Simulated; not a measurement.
**VN/GaN/VN: conductance against the thickness of the layer**

Aim: the conductance of VN/GaN/VN junctions as the barrier thickens. Both electrodes are VN rock salt(001); the barrier is GaN rock salt(001) (non-polar). In the first transport cell, after relaxation, the nearest pair of electrode and barrier is N–Ga at 2.12 Å, along the normal, at the lower face and N–Ga at 2.12 Å, along the normal, at the upper one. All share a net of side 3.019 Å, which strains the lower electrode by +3.6 % and the barrier by +0.0 %, against typed lattice constants near PBE's. The first steps treat the bulk electrodes alone.

Calculated with an electronic-structure code; PBE DFT, plane waves, PAW files, in the first sound run; inputs show where later runs differ.

The structure was built from a prototype and need not be the compound's stable phase.

## (1) Starting point

It takes space group I4/mmm (No. 139, tetragonal). Conventional cell: a = 3.019 Å, b = 3.019 Å, c = 4.015 Å, α = 90.00°, β = 90.00°, γ = 90.00°. Nearest to N lie 6 V at 2.01 to 2.13 Å. V has 6 N at 2.01 to 2.13 Å nearest. Farther neighbours and most contacts between anions are not listed.

## (2) Layer spacing of the electrode

The electrode is held to the junction's net and relaxed along the normal; its spacing is used for the ideal lead layers.

input.yaml

```yaml
crystal:
  lattice:
    - [3.019, 0.0, 0.0]
    - [0.0, 3.019, 0.0]
    - [0.0, 0.0, 4.0153424786]
  atoms:
    - { symbol: "N", position: [0.0, 0.0, 0.0] }
    - { symbol: V, position: [0.5, 0.5, 0.0] }
    - { symbol: "N", position: [0.5, 0.5, 0.5] }
    - { symbol: V, position: [0.0, 0.0, 0.5] }
kpoints:
  mp_grid: { grid: [12, 12, 8] }
scf:
  occupations: { method: fermi_dirac, width: 0.1 }
  max_iter: 150
hamiltonian:
  xc: pbe
relax:
  f_tol: 0.01
  max_steps: 40
  cell: { fix: [a, b, angles] }
```

Command:

```console
$ dft run input.yaml --threads 4 --pin off --max-ram 10240MiB --backend cpu --events-out ev --progress --plain --runs-dir out
```

Numbers of over 12 decimals in the logs are rounded to 6 here.

The program printed:

```text
Engine: dft, aarch64-unknown-linux-gnu
Pseudopotentials: kind: paw
Pseudopotential: N, paw, valence charge 5, recommended cutoff 420 eV (normal), N.paw
Pseudopotential: V, paw, valence charge 13, recommended cutoff 420 eV (normal), V.paw
Functional definition: PBE
  parameter kappa = 0.804
  parameter beta = 0.066725
  exchange = pbe_x(kappa = kappa, mu = beta*pi^2/3)
  correlation = pbe_c(beta = beta)
Crystal: 4 atoms, lattice volume = 36.597 Å³
Basis set: ecut = 420 eV, 709 PW (Γ), exchange–correlation on 48×48×54 points (8 copies of the dense FFT grid, shifted against one another)
Bands: 22, of which v1, the nominal top of the filled ones, is band 18 counted from 1 (17 counted from 0)
Symmetry: 32 space group operations
Space group: I4/mmm (ITA 139), of the structure as read, at distance tolerance 3.3e-5 Å
k-points: 140 of 1152
Non-local potential: N, projectors of the file, l = 0: 2, l = 1: 2, l = 2: 1
Non-local potential: V, projectors of the file, l = 0: 3, l = 1: 2, l = 2: 3, l = 3: 1
PAW form: soft (Blöchl's): semilocal exchange-correlation on the pseudo side does not see the compensation charge
PAW one-centre angular grid: N, 110 points (default); XC on 64 Gauss nodes
PAW one-centre angular grid: V, 590 points (default); XC on 64 Gauss nodes
Initial density: superposition of atomic densities (neutral atoms: chi_scale 0, normalization atom), corrected by the library's trained network
Initial wavefunctions: pseudopotential atomic-orbital guess
Functional: x = pbe(κ = 0.804, μ = 0.219515), c = pbe(β = 0.066725)
SCF iter   1: F=—  HF=-6596.580941 eV  |F-HF|=—  |Δ(HF+E_count)|=         —  Δρ=3.28e-3  dr2=7.85e-4  ethr=1.77e-3  ⟨swp⟩=4.0  Hψ=23091  notcnv=0
automatic band count: the SCF goes on with 26 bands, as 22 were too few: the levels above may hold too much charge
preconditioner: auto → Kerker (q_TF=auto, 2.721 Å⁻¹)  [metal: Δε(μ)=0.004 eV  Ē_g=8.547 eV  σ=0.100 eV  W_gap=0.01  n_scr=14 (ndim 8)  ℏωp=27.5 eV  f_vac=0.000  D(μ)=3.65/eV (n_scr^D=40)]
SCF iter   2: F=—  HF=-6596.581622 eV  |F-HF|=—  |Δ(HF+E_count)|=   6.81e-4  Δρ=1.79e-3  dr2=2.17e-4  ethr=2.18e-6  ⟨swp⟩=2.2  Hψ=6200  notcnv=0
SCF iter   3: F=—  HF=-6596.581948 eV  |F-HF|=—  |Δ(HF+E_count)|=   3.26e-4  Δρ=2.00e-4  dr2=4.39e-6  ethr=6.04e-7  ⟨swp⟩=2.4  Hψ=5081  notcnv=0
SCF iter   4: F=—  HF=-6596.581946 eV  |F-HF|=—  |Δ(HF+E_count)|=   1.43e-6  Δρ=5.27e-5  dr2=5.07e-7  ethr=1.22e-8  ⟨swp⟩=2.8  Hψ=6038  notcnv=0
iter 5 did not close the SCF: its close was put off for the readings that it lacked (scf_convergence_deferred on its scf_iter line)
SCF iter   5: F=-6596.581947 eV  HF=-6596.581947 eV  |F-HF|=3.18e-9  |Δ(HF+E_count)|=   2.49e-7  Δρ=8.21e-6  dr2=1.32e-8  ethr=1.41e-9  ⟨swp⟩=2.2  Hψ=4731  notcnv=0
SCF iter   6: F=-6596.581947 eV  HF=-6596.581947 eV  |F-HF|=1.36e-10  |Δ(HF+E_count)|=   5.61e-9  Δρ=2.11e-6  dr2=9.45e-10  ethr=3.66e-11  ⟨swp⟩=1.7  Hψ=9687  notcnv=0
SCF 1 converged in 6 iterations: F = -6596.581947 eV  dr2 = 9.45e-10
  greatest PAW one-centre occupation: 1.000 electrons in one spin orbital (limit 2), on the V atom at site 3 (counted from 0), in its partial waves of l = 0
relax step   1: F+E_penalty+E_count = -6596.58194665 eV  Δ(F+E_penalty+E_count) = +0.000e0 eV  max|allowed force component| = 1.456e-29 eV/Å  Δτ_max = 0.0000 Å  P = -10.860 GPa  Ω = 36.597 Å³  fix = [a, b, alpha, beta, gamma]  reactions: a -19.175, b -19.175 GPa  (6 SCF iters, dr2 threshold 1.00e-7 eV, accepted)
Crystal: 4 atoms, lattice volume = 36.739 Å³
Bands: 26, of which v1, the nominal top of the filled ones, is band 18 counted from 1 (17 counted from 0)
Initial density: handed on by an earlier stage of this run
Initial wavefunctions: those handed on with the density
iter 1 solved again at ethr=1.48e-6 eV; its pass at ethr=3.10e-3 eV (dr2=5.33e-4 eV) is discarded
SCF iter   1: F=—  HF=-6596.585385 eV  |F-HF|=—  |Δ(HF+E_count)|=         —  Δρ=1.38e-3  dr2=5.81e-4  ethr=1.48e-6  ⟨swp⟩=2.1  Hψ=15336  notcnv=0
preconditioner: auto → Kerker (q_TF=auto, 2.719 Å⁻¹)  [metal: Δε(μ)=0.001 eV  Ē_g=8.522 eV  σ=0.100 eV  W_gap=0.00  n_scr=14 (ndim 8)  ℏωp=27.4 eV  f_vac=0.000  D(μ)=3.64/eV (n_scr^D=40)]
SCF iter   2: F=—  HF=-6596.585293 eV  |F-HF|=—  |Δ(HF+E_count)|=   9.19e-5  Δρ=7.34e-4  dr2=1.70e-4  ethr=1.48e-6  ⟨swp⟩=1.0  Hψ=3640  notcnv=0
SCF iter   3: F=—  HF=-6596.585249 eV  |F-HF|=—  |Δ(HF+E_count)|=   4.38e-5  Δρ=9.57e-5  dr2=2.31e-6  ethr=4.72e-7  ⟨swp⟩=2.2  Hψ=4736  notcnv=0
iter 4 did not close the SCF: its close was put off for the readings that it lacked (scf_convergence_deferred on its scf_iter line)
SCF iter   4: F=-6596.585249 eV  HF=-6596.585249 eV  |F-HF|=8.03e-9  |Δ(HF+E_count)|=   4.58e-7  Δρ=2.82e-5  dr2=1.37e-7  ethr=6.41e-9  ⟨swp⟩=2.4  Hψ=5754  notcnv=0
iter 5 did not close the SCF: its close was put off for the readings that it lacked (scf_convergence_deferred on its scf_iter line)
SCF iter   5: F=-6596.585249 eV  HF=-6596.585249 eV  |F-HF|=7.84e-10  |Δ(HF+E_count)|=   4.65e-9  Δρ=5.93e-6  dr2=6.83e-9  ethr=3.81e-10  ⟨swp⟩=2.7  Hψ=5928  notcnv=0
SCF iter   6: F=-6596.585249 eV  HF=-6596.585249 eV  |F-HF|=6.46e-11  |Δ(HF+E_count)|=   2.13e-9  Δρ=1.12e-6  dr2=2.44e-10  ethr=1.90e-11  ⟨swp⟩=1.0  Hψ=9071  notcnv=0
SCF 2 converged in 6 iterations: F = -6596.585249 eV  dr2 = 2.44e-10
relax step   2: F+E_penalty+E_count = -6596.58524880 eV  Δ(F+E_penalty+E_count) = -3.302e-3 eV  max|allowed force component| = 1.558e-29 eV/Å  Δτ_max = 0.0000 Å  P = -12.175 GPa  Ω = 36.739 Å³  energy of the carried Pulay correction = -5.224e-4 eV  fix = [a, b, alpha, beta, gamma]  reactions: a -19.719, b -19.719 GPa  (6 SCF iters, dr2 threshold 4.00e-7 eV, accepted)
Crystal: 4 atoms, lattice volume = 36.883 Å³
iter 1 solved again at ethr=1.51e-6 eV; its pass at ethr=3.10e-3 eV (dr2=5.45e-4 eV) is discarded
SCF iter   1: F=—  HF=-6596.586211 eV  |F-HF|=—  |Δ(HF+E_count)|=         —  Δρ=1.39e-3  dr2=5.96e-4  ethr=1.51e-6  ⟨swp⟩=2.0  Hψ=15302  notcnv=0
preconditioner: auto → Kerker (q_TF=auto, 2.717 Å⁻¹)  [metal: Δε(μ)=0.004 eV  Ē_g=8.487 eV  σ=0.100 eV  W_gap=0.01  n_scr=14 (ndim 8)  ℏωp=27.3 eV  f_vac=0.000  D(μ)=3.63/eV (n_scr^D=40)]
SCF iter   2: F=—  HF=-6596.586117 eV  |F-HF|=—  |Δ(HF+E_count)|=   9.37e-5  Δρ=7.41e-4  dr2=1.75e-4  ethr=1.51e-6  ⟨swp⟩=1.0  Hψ=3640  notcnv=0
SCF iter   3: F=—  HF=-6596.586071 eV  |F-HF|=—  |Δ(HF+E_count)|=   4.61e-5  Δρ=9.55e-5  dr2=2.27e-6  ethr=4.86e-7  ⟨swp⟩=2.2  Hψ=4780  notcnv=0
iter 4 did not close the SCF: its close was put off for the readings that it lacked (scf_convergence_deferred on its scf_iter line)
SCF iter   4: F=-6596.586071 eV  HF=-6596.586071 eV  |F-HF|=1.14e-8  |Δ(HF+E_count)|=   4.25e-7  Δρ=2.77e-5  dr2=1.34e-7  ethr=6.30e-9  ⟨swp⟩=2.5  Hψ=5866  notcnv=0
iter 5 did not close the SCF: its close was put off for the readings that it lacked (scf_convergence_deferred on its scf_iter line)
SCF iter   5: F=-6596.586071 eV  HF=-6596.586071 eV  |F-HF|=8.48e-10  |Δ(HF+E_count)|=   2.66e-9  Δρ=5.89e-6  dr2=6.81e-9  ethr=3.72e-10  ⟨swp⟩=2.7  Hψ=5974  notcnv=0
SCF iter   6: F=-6596.586071 eV  HF=-6596.586071 eV  |F-HF|=6.46e-11  |Δ(HF+E_count)|=   2.19e-9  Δρ=1.11e-6  dr2=2.41e-10  ethr=1.89e-11  ⟨swp⟩=1.0  Hψ=9428  notcnv=0
SCF 3 converged in 6 iterations: F = -6596.586071 eV  dr2 = 2.41e-10
relax step   3: F+E_penalty+E_count = -6596.58607071 eV  Δ(F+E_penalty+E_count) = -8.219e-4 eV  max|allowed force component| = 8.579e-30 eV/Å  Δτ_max = 0.0000 Å  P = -13.465 GPa  Ω = 36.883 Å³  energy of the carried Pulay correction = -1.053e-3 eV  fix = [a, b, alpha, beta, gamma]  reactions: a -20.255, b -20.255 GPa  (6 SCF iters, dr2 threshold 4.00e-7 eV, accepted)
[...]
relax step   4: F+E_penalty+E_count = -6596.58605121 eV  Δ(F+E_penalty+E_count) = +1.950e-5 eV  max|allowed force component| = 4.043e-30 eV/Å  Δτ_max = 0.0000 Å  P = -13.517 GPa  Ω = 36.889 Å³  energy of the carried Pulay correction = -1.074e-3 eV  fix = [a, b, alpha, beta, gamma]  reactions: a -20.277, b -20.277 GPa  (6 SCF iters, dr2 threshold 3.27e-8 eV, accepted)
[...]
relax step   5: F+E_penalty+E_count = -6596.58718642 eV  Δ(F+E_penalty+E_count) = -1.135e-3 eV  max|allowed force component| = 2.100e-29 eV/Å  Δτ_max = 0.0000 Å  P = -13.473 GPa  Ω = 36.889 Å³  fix = [a, b, alpha, beta, gamma]  reactions: a -20.251, b -20.251 GPa  stress off target by 8.36e-2 GPa on what of the cell is left free  SCF on the basis re-selected at this cell (its energy is not comparable with the rows above)  (6 SCF iters)
[...]
relax step   6: F+E_penalty+E_count = -6596.58717145 eV  Δ(F+E_penalty+E_count) = +1.498e-5 eV  max|allowed force component| = 6.151e-30 eV/Å  Δτ_max = 0.0000 Å  P = -13.511 GPa  Ω = 36.893 Å³  energy of the carried Pulay correction = -1.613e-5 eV  fix = [a, b, alpha, beta, gamma]  reactions: a -20.267, b -20.267 GPa  (6 SCF iters, dr2 threshold 1.75e-8 eV, accepted)
iter 1 solved again at ethr=2.95e-9 eV; its pass at ethr=3.10e-3 eV (dr2=1.06e-6 eV) is discarded
SCF iter   1: F=—  HF=-6596.587292 eV  |F-HF|=—  |Δ(HF+E_count)|=         —  Δρ=1.34e-5  dr2=3.45e-8  ethr=2.95e-9  ⟨swp⟩=3.4  Hψ=22669  notcnv=0
SCF iter   2: F=—  HF=-6596.587190 eV  |F-HF|=—  |Δ(HF+E_count)|=   1.02e-4  Δρ=5.31e-6  dr2=5.27e-9  ethr=9.58e-11  ⟨swp⟩=2.4  Hψ=6605  notcnv=0
SCF iter   3: F=—  HF=-6596.587190 eV  |F-HF|=—  |Δ(HF+E_count)|=  1.99e-10  Δρ=3.69e-6  dr2=2.65e-9  ethr=1.46e-11  ⟨swp⟩=1.0  Hψ=3640  notcnv=0
SCF iter   4: F=—  HF=-6596.587190 eV  |F-HF|=—  |Δ(HF+E_count)|=  1.23e-10  Δρ=1.88e-6  dr2=7.38e-10  ethr=7.37e-12  ⟨swp⟩=1.0  Hψ=3640  notcnv=0
SCF iter   5: F=—  HF=-6596.587190 eV  |F-HF|=—  |Δ(HF+E_count)|=  1.73e-11  Δρ=7.32e-7  dr2=1.15e-10  ethr=2.05e-12  ⟨swp⟩=1.0  Hψ=3640  notcnv=0
SCF iter   6: F=—  HF=-6596.587190 eV  |F-HF|=—  |Δ(HF+E_count)|=  1.82e-12  Δρ=5.86e-7  dr2=6.96e-11  ethr=1.00e-12  ⟨swp⟩=3.0  Hψ=7955  notcnv=0
SCF iter   7: F=-6596.587190 eV  HF=-6596.587190 eV  |F-HF|=0.00e0  |Δ(HF+E_count)|=  5.46e-12  Δρ=3.53e-8  dr2=6.48e-14  ethr=1.00e-12  ⟨swp⟩=2.8  Hψ=10620  notcnv=0
SCF 7 converged in 7 iterations: F = -6596.587190 eV  dr2 = 6.48e-14
relax step   7: F+E_penalty+E_count = -6596.58719009 eV  Δ(F+E_penalty+E_count) = -1.864e-5 eV  max|allowed force component| = 1.213e-29 eV/Å  Δτ_max = 0.0000 Å  P = -13.511 GPa  Ω = 36.893 Å³  fix = [a, b, alpha, beta, gamma]  reactions: a -20.267, b -20.267 GPa  stress off target by 1.49e-3 GPa on what of the cell is left free  SCF on the basis re-selected at this cell (its energy is not comparable with the rows above)  (7 SCF iters)
basis re-selected at this cell: Δ(F+E_penalty+E_count) = -1.864e-5 eV, ΔP = +0.000 GPa vs the last step (what re-selecting the basis moved, of the pressure what is left beyond the Pulay correction that the steps carried, after the strain that the cell walked since its last selection, with what the two solves' SCF thresholds leave and, on support functions, any second-order correction that the steps lacked; it is no m [...]
SCF converged after 7 iterations
Free energy (F): -6596.587190 eV
Harris-Foulkes:  -6596.587190 eV  (|F-HF|=0.00e0)
Internal energy: -6596.466872 eV  (E = F + TS)
E sigma→0 (E₀):  -6596.527031 eV
Entropy (-TS):   -0.120318 eV (-30.079 meV/atom)
Fermi energy:    17.334140 eV
--- Per-component energies (eV) ---
  E_band       = -241.411429
  E_kinetic    = 933.228514
  E_local      = -2002.054815  (includes V_loc(G=0)·N_el)
  E_nonlocal   = -3.238283
  E_hartree    = 872.825861
  E_xc         = -381.667420
  E_vxc        = -484.507353  (∫ρ·V_xc dr)
  E_paw        = -2477.999936  (= ΣΔE_a)
  E_vpaw       = -430.491892  (= ΣTr[D̂ρ^β])
  E_aug_tail   = 0.000681  (compensation charges beyond the density's cutoff)
  E_ewald      = -3537.561473
  E_smearing   = -0.120318  (= −TS)
  E_closure    = -0.000000  (closes the sum)
  Σ components = -6596.587190   (vs F -6596.587190, Δ=0.00e0)
--- Forces (eV/Å), atoms counted from 1 ---
  atom   1  N     -0.00000000     0.00000000     0.00000000
  atom   2  V      0.00000000    -0.00000000     0.00000000
  atom   3  N      0.00000000    -0.00000000     0.00000000
  atom   4  V      0.00000000     0.00000000    -0.00000000
  max |Σ_I F_I| component: 2.09e-29 eV/Å
--- Stress (GPa, compression-positive) ---
      -20.266685      -0.000000       0.000000
       -0.000000     -20.266685       0.000000
        0.000000       0.000000       0.001492
  P = ⅓ Tr σ = -13.5106 GPa (-135.106 kbar)
--- Relaxed structure (5 steps of the walk, 5 accepted, 2 SCFs on fresh bases) ---
  F+E_penalty+E_count = -6596.58719009 eV   max|allowed force component| = 1.213e-29 eV/Å   (the final SCF, on the basis selected at the relaxed cell)
  cell:  # Å, volume = 36.8931 Å³
    - [3.019, 0, 0.0]
    - [0, 3.019, 0.0]
    - [0.0, 0.0, 4.047801]
  atoms:
    - { symbol: N, position: [0, 0, 0] }
    - { symbol: V, position: [0.5, 0.5, 0] }
    - { symbol: N, position: [0.5, 0.5, 0.5] }
    - { symbol: V, position: [0, 0, 0.5] }
```

Run time: 10 s. Hardware: 4 threads of Arm Neoverse V2, shared host; peak memory 0.44 GiB.

This run has no spin polarisation, although V can carry a moment.

Step by step:

```
step  energy less that of the first step (eV)  largest force component (eV/Å)  pressure (GPa)  volume (Å³)
   1                                   0.0000                          0.0000          -10.86        36.60
   2                                  -0.0033                          0.0000          -12.18        36.74
   3                                  -0.0041                          0.0000          -13.47        36.88
   4                                  -0.0041                          0.0000          -13.52        36.89
  5*                                  -0.0052                          0.0000          -13.47        36.89
   6                                  -0.0052                          0.0000          -13.51        36.89
  7*                                  -0.0052                          0.0000          -13.51        36.89
```

Relaxation steps marked * repeat the geometry before them on a plane-wave basis chosen anew for their cell, so energy and pressure can jump there.

Forces are held to the 32 operations that the run works with; a distortion that breaks them can't arise in this run.

```
conventional cell, symmetrised  before  after  change
                         a (Å)   3.019  3.019  +0.0 %
                         b (Å)   3.019  3.019  +0.0 %
                         c (Å)   4.015  4.048  +0.8 %
              volume (Å³/atom)    9.15   9.22  +0.8 %
```

The relaxed structure:

```cif
data_structure
_symmetry_space_group_name_H-M 'P 1'
_symmetry_Int_Tables_number 1
_cell_length_a 3.0190
_cell_length_b 3.0190
_cell_length_c 4.0478
_cell_angle_alpha 90.000
_cell_angle_beta 90.000
_cell_angle_gamma 90.000
_cell_volume 36.89
loop_
_atom_site_label
_atom_site_type_symbol
_atom_site_fract_x
_atom_site_fract_y
_atom_site_fract_z
_atom_site_occupancy
N1 N 0.00000 0.00000 0.00000 1
V2 V 0.50000 0.50000 0.00000 1
N3 N 0.50000 0.50000 0.50000 1
V4 V 0.00000 0.00000 0.50000 1
```

This step gave:

```
free energy  : -6596.5872 eV
Fermi energy : 17.33 eV
pressure     : -13.51 GPa
```

[end of part 1 of 6]

[Logs are printed without paths, hosts, clocks, repeated set-up lines and the standing remarks that a program may print on its own settings, such as how far it seeks lower states.]

[Hosts, paths, dates, database ids (printed as entryN), source tags and the programs' standing remarks are cut or masked in the printed files.]
